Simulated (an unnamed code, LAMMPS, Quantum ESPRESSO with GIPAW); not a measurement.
# 29Si and 27Al NMR of a model of fluorine-bearing aluminosilicate glass

Which local units give which NMR lines? A small periodic model is made and every site computed. The system is a fluorine-bearing aluminosilicate glass of 36 atoms, Si4Al4Na7F7O14.

Most raw output is cut from this account.

### Step 1. A classical quench

A disordered network takes many picoseconds of dynamics to form, which is cheap only with a classical potential.

4 SiO2, 2 Al2O3 and 7 NaF are placed at random in a cube, melted at 2600 K and cooled at 50 K/ps under a pair potential with partial charges, then annealed from 600 K and put through a short minimisation. The parameters are a working set for making starting structures, not a validated force field for this composition.

Input file glass.data:

```
glass

36 atoms
5 atom types

0 7.8622 xlo xhi
0 7.8622 ylo yhi
0 7.8622 zlo zhi

Masses

1 28.085 # Si
2 26.982 # Al
3 22.990 # Na
4 18.998 # F
5 15.999 # O

Atoms # charge

1 1 2.4000 1.5493 5.9946 2.1849
2 1 2.4000 7.3961 3.8145 6.6835
3 1 2.4000 6.4438 2.5667 5.3429
4 1 2.4000 1.4676 3.6171 3.1040
5 2 1.8000 3.1037 0.1048 4.1645
6 2 1.8000 4.1746 5.5779 7.3222
7 2 1.8000 7.3337 1.7710 1.2379
8 2 1.8000 0.3696 0.5276 4.1594
9 3 0.6000 6.2350 0.3430 3.1681
10 3 0.6000 4.4162 2.4414 2.9197
11 3 0.6000 1.3050 5.5404 6.8526
12 3 0.6000 5.8076 5.9153 4.3293
13 3 0.6000 4.2136 7.1554 5.8526
14 3 0.6000 6.6342 3.0239 2.8520
15 3 0.6000 4.5734 1.8510 5.6546
16 4 -0.6000 0.9678 1.6327 2.6291
17 4 -0.6000 2.6378 1.6843 1.6042
18 4 -0.6000 3.7458 4.9577 3.5211
19 4 -0.6000 5.9389 5.1468 0.5138
20 4 -0.6000 5.7575 1.9603 7.2043
21 4 -0.6000 4.8884 4.1736 6.0347
22 4 -0.6000 4.2452 0.0393 2.7299
23 5 -1.2000 2.4175 0.1408 6.5753
24 5 -1.2000 3.5094 0.0087 0.8435
[... 9 lines left out ...]
34 5 -1.2000 0.0809 3.2511 0.4303
35 5 -1.2000 2.7772 1.8635 6.3194
36 5 -1.2000 5.3325 2.3718 1.0193
```

Input file in.glass:

```
units metal
atom_style charge
boundary p p p
read_data glass.data
pair_style hybrid/overlay coul/dsf 0.25 8.0 pedone 5.5
pair_coeff * * coul/dsf
pair_coeff 1 1 pedone 0 1 1 20 # Si-Si
pair_coeff 1 2 pedone 0 1 1 20 # Si-Al
pair_coeff 1 3 pedone 0 1 1 20 # Si-Na
pair_coeff 1 4 pedone 0.272443 2.0067 2.02 1 # Si-F
pair_coeff 1 5 pedone 0.340554 2.0067 2.1 1 # Si-O
pair_coeff 2 2 pedone 0 1 1 20 # Al-Al
pair_coeff 2 3 pedone 0 1 1 20 # Al-Na
pair_coeff 2 4 pedone 0.289265 1.900442 2.084818 0.9 # Al-F
pair_coeff 2 5 pedone 0.361581 1.900442 2.164818 0.9 # Al-O
pair_coeff 3 3 pedone 0 1 1 20 # Na-Na
pair_coeff 3 4 pedone 0.0186904 1.763867 2.926315 5 # Na-F
pair_coeff 3 5 pedone 0.023363 1.763867 3.006315 5 # Na-O
pair_coeff 4 4 pedone 0.042395 1.379316 3.404836 22 # F-F
pair_coeff 4 5 pedone 0.042395 1.379316 3.51014 22 # F-O
pair_coeff 5 5 pedone 0.042395 1.379316 3.618701 22 # O-O
neigh_modify every 1 delay 0 check yes one 4000
minimize 1e-6 1e-6 300 3000
reset_timestep 0
timestep 0.001
velocity all create 2600 6350 mom yes rot yes
thermo_style custom step temp pe press vol density
thermo 5000
fix 1 all nvt temp 2600 2600 0.1
run 20000
unfix 1
timestep 0.002
thermo 1916
dump 1 all custom 4600 quench.dump id type xs ys zs
dump_modify 1 sort id
fix 2 all nvt temp 2600 300 0.1
run 23000
unfix 2
undump 1
thermo 2500
fix 3 all npt temp 600 300 0.1 iso 1.0 1.0 1.0
run 15000
unfix 3
fix 4 all box/relax iso 0.0
minimize 1e-10 1e-8 2000 20000
write_dump all custom final.dump id type xs ys zs modify sort id
```

Run with:

```bash
lmp -in in.glass -log none -nocite
```

### Step 2. DFT relaxation

Shieldings move by ppm for hundredths of an ångström, so the atoms must first be relaxed by DFT. Cell and atoms are free.

This step: DFT, PBE, plane waves, PAW, scalar-relativistic, relaxation; PAW set soft_1 (unnamed code).

Input file input.yaml:

```yaml
crystal:
  lattice:
    - [7.7369816895, 0.0, 0.0]
    - [0.0, 7.7369816895, 0.0]
    - [0.0, 0.0, 7.7369816895]
  atoms:
    - { symbol: Si, position: [0.73057, 0.194852, 0.221021] }
    - { symbol: Si, position: [0.173261, 0.386631, 0.051018] }
    - { symbol: Si, position: [0.858987, 0.244249, 0.830002] }
    - { symbol: Si, position: [0.110993, 0.090424, 0.311429] }
    - { symbol: Al, position: [0.830329, 0.859414, 0.715519] }
    - { symbol: Al, position: [0.97175, 0.750082, 0.108052] }
    - { symbol: Al, position: [0.51481, 0.524981, 0.158672] }
    - { symbol: Al, position: [0.615098, 0.831298, 0.379734] }
[... 24 atom lines left out ...]
    - { symbol: O, position: [0.904012, 0.819827, 0.916198] }
    - { symbol: O, position: [0.637783, 0.02, 0.267946] }
    - { symbol: O, position: [0.220509, 0.05737, 0.473656] }
    - { symbol: O, position: [0.198188, 0.226959, 0.178236] }
  symmetry: { detect: false }
kpoints:
  mp_grid: { grid: [2, 2, 2] }
scf:
  occupations: { method: fermi_dirac, width: 0.05 }
hamiltonian:
  xc: pbe
  pseudopotentials: { kind: paw, paw: { folder: soft_1 } }
output:
  forces: true
  stress: true
relax:
  f_tol: 0.04
  max_steps: 100
  escape_saddle: false
  cell: { stress_tol: 0.4, fix: [] }
```

Run with:

```bash
dft run input.yaml --threads 4 --pin off --max-ram 16384MiB --backend cpu --events-out ev --progress --plain --runs-dir out
```

Run time: 2.3 min. Hardware: 4 threads of Intel Xeon 6975P-C (Granite Rapids), shared host; peak memory 1.9 GiB; 8.6 min of CPU time.

Relaxation path (22 of 27):

| step | energy less that of the first step (eV) | largest force component (eV/Å) | pressure (GPa) | volume (Å³) |
| --- | --- | --- | --- | --- |
| 1 | 0.0000 | 2.0054 | 6.25 | 463.14 |
| 2 | -1.1485 | 1.1627 | 2.90 | 478.81 |
| 3 | -1.9863 | 0.5130 | -0.22 | 492.45 |
| 5 | -2.4807 | 0.3522 | -0.71 | 500.52 |
| 6 | -2.6302 | 0.2656 | -0.28 | 499.38 |
| 7 | -2.6989 | 0.1820 | -0.04 | 499.09 |
| 8 | -2.7034 | 0.1826 | -0.06 | 499.54 |
| 10 | -2.7382 | 0.0834 | 0.03 | 499.37 |
| 11 | -2.7436 | 0.0842 | 0.08 | 498.62 |
| 12 | -2.7506 | 0.1218 | 0.00 | 498.03 |
| 13 | -2.7552 | 0.0914 | -0.03 | 498.68 |
| 15 | -2.7864 | 0.2439 | -0.20 | 501.51 |
| 16 | -2.8420 | 0.1159 | 0.01 | 502.33 |
| 17 | -2.8766 | 0.1123 | 0.00 | 503.77 |
| 18 | -2.8779 | 0.1610 | -0.07 | 505.06 |
| 20 | -2.8905 | 0.0668 | 0.01 | 504.58 |
| 21 | -2.8917 | 0.0187 | -0.01 | 504.82 |
| 22* | -3.1137 | 0.0209 | 0.70 | 504.82 |
| 23 | -3.1241 | 0.1896 | 0.35 | 514.02 |
| 25 | -3.1431 | 0.1108 | 0.02 | 516.30 |
| 26 | -3.1457 | 0.0181 | 0.00 | 516.39 |
| 27* | -3.1731 | 0.0182 | 0.04 | 516.39 |

Relaxation steps marked * repeat the geometry before them on a plane-wave basis chosen anew for their cell, so energy and pressure can jump there. Other such steps can lie between the rows shown.

```csv
cell as run,before,after,change
a (Å),7.737,8.409,+8.7 %
b (Å),7.737,7.817,+1.0 %
c (Å),7.737,7.897,+2.1 %
α (°),90.00,91.62,+1.8 %
β (°),90.00,95.08,+5.6 %
γ (°),90.00,87.30,-3.0 %
volume (Å³/atom),12.87,14.34,+11.5 %
```

The atoms that moved most (Å, as changes of fractional coordinates times the final cell):

```
atom      dx      dy      dz  length
Na12   0.586  -0.286  -1.266   1.424
 F19   0.369   0.262  -0.906   1.013
Na15  -0.206  -0.936   0.067   0.960
 F21  -0.683   0.124  -0.123   0.705
Na10   0.605  -0.131   0.324   0.699
 O26   0.590  -0.158   0.322   0.691
 Na9   0.424   0.046   0.521   0.674
Na13  -0.400  -0.361  -0.397   0.670
```

Final coordinates:

```
Si Al Na F O
1.0
     8.39954    0.18889   -0.35979
     0.18889    7.81424   -0.10678
    -0.35979   -0.10678    7.88834
Si Al Na F O
4 4 7 7 14
Direct
  0.72237 0.20686 0.21723
  0.14958 0.40126 0.09833
  0.87986 0.22919 0.86392
  0.07288 0.09264 0.30719
  0.87422 0.84906 0.70199
  0.94915 0.74998 0.10687
  0.49555 0.54855 0.15416
  0.63303 0.84618 0.36464
  0.27135 0.75940 0.48263
  0.99923 0.46330 0.45597
  0.16469 0.60740 0.80047
  0.55166 0.90939 0.83298
  0.39504 0.21530 0.45481
  0.21703 0.07974 0.75654
  0.49775 0.44440 0.75769
  0.79312 0.74406 0.24901
  0.78069 0.36345 0.73519
  0.26517 0.46872 0.57216
  0.31915 0.81123 0.77122
  0.46401 0.16903 0.73474
  0.58290 0.61586 0.97789
  0.00640 0.73135 0.57833
  0.69175 0.84665 0.58057
  0.76527 0.19560 0.01408
  0.89862 0.20590 0.33129
  0.92848 0.06195 0.75640
  0.04573 0.33003 0.92191
  0.31722 0.46787 0.04446
  0.47515 0.71741 0.29954
  0.04900 0.55886 0.18389
  0.03891 0.93897 0.16940
  0.61680 0.38084 0.25077
  0.89921 0.73900 0.89176
  0.62119 0.04607 0.26507
  0.17434 0.04255 0.47740
  0.18177 0.24038 0.22416
```

### Step 3. Electric field gradients

Nuclei with spin above ½ feel the field gradient, which sets the width and offset of their lines. It is a ground-state property, so one SCF run gives it.

This step: DFT, PBE, plane waves, PAW, scalar-relativistic, field gradients; PAW set soft_1, on the relaxed atoms.

Input file input.yaml:

```yaml
crystal:
  lattice:
    - [8.39954269, 0.18888657, -0.35979246]
    - [0.18888657, 7.81424466, -0.10677564]
    - [-0.35979246, -0.10677564, 7.88833575]
  atoms:
    - { symbol: Si, position: [0.72236694, 0.20686272, 0.21722583] }
    - { symbol: Si, position: [0.14958003, 0.40125869, 0.09833114] }
[... 28 atom lines left out ...]
    - { symbol: O, position: [0.03890799, 0.93896958, 0.16939702] }
    - { symbol: O, position: [0.61680301, 0.38084425, 0.25077396] }
    - { symbol: O, position: [0.8992084, 0.73899524, 0.8917629] }
    - { symbol: O, position: [0.62119095, 0.04606945, 0.26507109] }
    - { symbol: O, position: [0.17434147, 0.04255186, 0.47740445] }
    - { symbol: O, position: [0.1817695, 0.24037522, 0.22415636] }
  symmetry: { detect: false }
kpoints:
  mp_grid: { grid: [2, 2, 2] }
scf:
  occupations: { method: fixed }
hamiltonian:
  xc: pbe
  pseudopotentials: { kind: paw, frozen_core: stored, paw: { folder: soft_1 } }
output:
  forces: true
  stress: true
  efg: { quadrupole_moments_barn: { Al: 0.1466, Na: 0.104, O: -0.02558 } }
  write_density: true
  write_potential: true
  elf: true
  volumetric_format: npy
```

Elapsed: 10 s, on 4 threads; peak memory 1.9 GiB.

The largest coupling is 17.3 MHz, on Al8 (Al[4]).

### Step 4. Ground state in pw.x

gipaw.x reads the ground state of pw.x, so the SCF is repeated there with files that carry the core reconstruction and a tight threshold. One k-point at (¼, ¼, ¼) stands for the zone, which converges faster than Γ at the same cost.

A patched development version of Quantum ESPRESSO. The PAW files were made with ld1.x from the pslibrary 1.0.0 recipes, with GIPAW reconstruction switched on.

Input file scf.in:

```
&control
  calculation = 'scf'
  prefix = 'x'
  outdir = './tmp/'
  pseudo_dir = './'
/
&system
  ibrav = 0
  nat = 36
  ntyp = 5
  ecutwfc = 70
  ecutrho = 420
  nbnd = 112
  nosym = .true.
/
&electrons
  conv_thr = 1.0d-09
  mixing_beta = 0.7
  electron_maxstep = 100
/
ATOMIC_SPECIES
  Si 28.085 Si.pbe-n-kjpaw_psl.1.0.0-gipaw.UPF
  Al 26.982 Al.pbe-n-kjpaw_psl.1.0.0-gipaw.UPF
  Na 22.990 Na.pbe-spn-kjpaw_psl.1.0.0-gipaw.UPF
  F 18.998 F.pbe-n-kjpaw_psl.1.0.0-gipaw.UPF
  O 15.999 O.pbe-n-kjpaw_psl.1.0.0-gipaw.UPF
CELL_PARAMETERS angstrom
  8.39954269 0.18888657 -0.35979246
  0.18888657 7.81424466 -0.10677564
  -0.35979246 -0.10677564 7.88833575
ATOMIC_POSITIONS crystal
  Si 0.72236694 0.20686272 0.21722583
  Si 0.14958003 0.40125869 0.09833114
  Si 0.87985576 0.22918683 0.86392087
  Si 0.07287914 0.09264075 0.30719270
  Al 0.87421510 0.84906311 0.70198713
  Al 0.94914745 0.74998147 0.10687219
  Al 0.49554786 0.54854903 0.15416231
  Al 0.63303059 0.84617766 0.36464467
[... 24 atom lines left out ...]
  O 0.89920840 0.73899524 0.89176290
  O 0.62119095 0.04606945 0.26507109
  O 0.17434147 0.04255186 0.47740445
  O 0.18176950 0.24037522 0.22415636
K_POINTS crystal
  1
  0.25 0.25 0.25 1
```

Run with:

```bash
mpirun -np 4 pw.x -in scf.in > scf.out
```

### Step 5. GIPAW: job nmr

Linear response to a magnetic field of long wavelength gives the induced current, and from it the shielding tensor of every atom at once.

Input file nmr.in:

```
&inputgipaw
  job = 'nmr'
  prefix = 'x'
  tmp_dir = './tmp/'
  restart_mode = 'from_scratch'
  verbosity = 'low'
  q_gipaw = 0.01
  spline_ps = .true.
  conv_threshold = 1.0d-12
  use_nmr_macroscopic_shape = .false.
  pawproj(1) = .true.
  pawproj(2) = .true.
  pawproj(3) = .true.
  pawproj(4) = .true.
  pawproj(5) = .true.
/
```

Run with:

```bash
mpirun -np 4 gipaw.x -in nmr.in > nmr.out
```

This build of gipaw.x prints that it isn't audited and that its numbers are no references by themselves.

The f-sum rule, a check on cutoff and mesh, is missed by at most 0.055 electrons on its diagonal, or 0.002 an atom. Its off-diagonal terms don't vanish on a single k-point.

### Step 6. NMR parameters atom by atom

To read the numbers as a spectroscopist would, each atom is sorted by its first and second neighbours.

Shifts follow from reference lines fitted to measured solids with this functional and these files. 23Na: δ = (558.5 − σ) / 1.367, zero at aqueous Na+, fitted to 5 measured sites in Na2S, Na2Si2O5, NaCl, NaF and NaOH, with a scatter of 2.9 ppm (standard error over the points kept); 17O: δ = (263.5 − σ) / 1.182, zero at liquid water, fitted to 7 measured sites in Al2O3, Li2SO4·H2O, MgO, Na2Si2O5 and SiO2, with a scatter of 5.0 ppm (standard error over the points kept). Those crystals were relaxed in atoms and cell by the unnamed code on the PAW set used for this model (soft_1). The σ that goes into the lines is σ_iso plus the shape term of a spherical sample, 6.8 ppm here. No line is used for 19F: its fit to 4 measured sites scatters by 11 ppm, over our bar. Of the shifts, some of 23Na (fitted from 7.17 to 49.8 ppm) lie beyond the fitted range, where the error can exceed the scatter.

The shieldings hold no macroscopic shape term. Neighbours count within bond cut-offs, each next neighbour once, also across a shared edge; Qn counts bridges to any network cation, and angles are those at anions between two network cations; modifiers count anions within a fixed reach (Li 2.6, Na and Ca 3.0, Sr 3.2, Ba 3.4, K 3.45 Å to O), and bonds to H stay out of an anion's mean; (×n) marks like atoms. Qn is a tetrahedron with n bridging anions; a number in brackets is a coordination number. C_Q is for 27Al, 23Na and 17O.

| atom | surroundings | further | mean bond (Å) | bridge angle (°) | σ_iso (ppm) | span (ppm) | δ_iso (ppm) | C_Q (MHz) | η_Q |
| --- | --- | --- | --- | --- | --- | --- | --- | --- | --- |
| Si1 | Q4 | O4; next 2 Al, 2 Si | 1.645 | 143 | 417.9 | 82.8 | - | - | - |
| Si2 | Q4 | O4; next 2 Al, 2 Si | 1.636 | 137 | 410.1 | 61.7 | - | - | - |
| Si3 | Q3 | FO3; next 1 Al, 2 Si | 1.628 | 145 | 424.4 | 76.7 | - | - | - |
| Si4 | Q3 | O4; next 1 Al, 2 Si | 1.645 | 140 | 409.3 | 157.3 | - | - | - |
| Al5 | Al[4] | FO3; next 2 Al, 1 Si | 1.752 | 142 | 491.3 | 71.2 | - | -10.38 | 0.68 |
| Al6 | Al[4] | FO3; next 2 Al, 2 Si | 1.756 | 146 | 498.5 | 87.7 | - | 14.04 | 0.36 |
| Al7 | Al[4] | FO3; next 1 Al, 2 Si | 1.760 | 134 | 493.1 | 61.9 | - | -7.42 | 0.84 |
| Al8 | Al[4] | FO3; next 3 Al, 1 Si | 1.766 | 138 | 489.7 | 112.6 | - | 17.34 | 0.32 |
| Na9 | Na[5] | F3O2 | 2.363 | - | 541.5 | 30.8 | 7.4 | 3.84 | 0.56 |
| Na10 | Na[5] | F2O3 | 2.468 | - | 554.8 | 27.9 | -2.3 | -2.91 | 0.22 |
| Na11 | Na[6] | F3O3 | 2.405 | - | 533.6 | 15.1 | 13.2 | -1.55 | 0.24 |
| Na12 | Na[4] | F3O | 2.355 | - | 551.0 | 22.4 | 0.5 | 2.28 | 0.80 |
| Na13 | Na[6] | F2O4 | 2.538 | - | 551.0 | 11.5 | 0.5 | -1.78 | 0.94 |
| Na14 | Na[5] | F2O3 | 2.375 | - | 541.6 | 11.5 | 7.4 | -1.68 | 0.44 |
| Na15 | Na[5] | F4O | 2.413 | - | 554.0 | 36.6 | -1.7 | -4.06 | 0.99 |
| F16 | bridging Al-F-Al | - | 1.818 | 152 | 308.2 | - | - | - | - |
| F17 | non-bridging Si-F | near 1 Na | 1.630 | - | 298.3 | - | - | - | - |
| F18 | free F | near 5 Na | 2.358 | - | 391.6 | - | - | - | - |
| F19 | free F | near 4 Na | 2.204 | - | 385.6 | - | - | - | - |
| F20 | free F | near 4 Na | 2.240 | - | 390.7 | - | - | - | - |
| F21 | non-bridging Al-F | near 2 Na | 1.736 | - | 336.3 | - | - | - | - |
| F22 | non-bridging Al-F | near 3 Na | 1.755 | - | 335.1 | - | - | - | - |
| O23 | bridging Al-O-Al | near 1 Na | 1.735 | 135 | 258.4 | - | -1.5 | -3.07 | 0.58 |
| O24 | bridging Si-O-Si | - | 1.651 | 152 | 201.0 | - | 47.1 | -6.51 | 0.21 |
| O25 | bridging Si-O-Si | near 1 Na | 1.682 | 132 | 188.8 | - | 57.5 | -5.56 | 0.45 |
| O26 | bridging Al-O-Si | near 1 Na | 1.686 | 143 | 224.1 | - | 27.6 | -4.81 | 0.34 |
| O27 | bridging Si-O-Si | near 2 Na | 1.665 | 140 | 205.0 | - | 43.8 | -5.79 | 0.40 |
| O28 | bridging Al-O-Si | near 2 Na | 1.708 | 136 | 222.5 | - | 28.9 | -4.20 | 0.59 |
| O29 | bridging Al-O-Al | near 1 Na | 1.737 | 122 | 261.2 | - | -3.8 | -2.85 | 0.74 |
| O30 | bridging Al-O-Si | near 1 Na | 1.701 | 135 | 214.9 | - | 35.4 | -4.12 | 0.50 |
| O31 | bridging Al-O-Si | - | 1.673 | 151 | 222.0 | - | 29.3 | -4.63 | 0.16 |
| O32 | bridging Al-O-Si | near 1 Na | 1.694 | 145 | 222.8 | - | 28.7 | -4.64 | 0.19 |
| O33 | bridging Al-O-Al | near 1 Na | 1.728 | 147 | 246.1 | - | 9.0 | -3.07 | 0.82 |
| O34 | bridging Al-O-Si | near 1 Na | 1.693 | 145 | 220.7 | - | 30.5 | -4.70 | 0.06 |
| O35 | non-bridging Si-O | near 3 Na | 1.576 | - | 210.1 | - | 39.4 | -2.86 | 0.31 |
| O36 | bridging Si-O-Si | near 2 Na | 1.656 | 137 | 191.5 | - | 55.1 | -5.19 | 0.31 |

[end of part 1 of 2]

[Logs are printed without paths, hosts, clocks, repeated set-up lines and the standing remarks that a program may print on its own settings, such as how far it seeks lower states.]

[Hosts, paths, dates, database ids (printed as entryN), source tags and the programs' standing remarks are cut or masked in the printed files.]

[Where a shifted k mesh is named, it is that of the shielding runs; field gradients and relaxations by the unnamed code can have run on the unshifted mesh.]

[This study's Quantum ESPRESSO runs used a patched development version (8.0dev).]
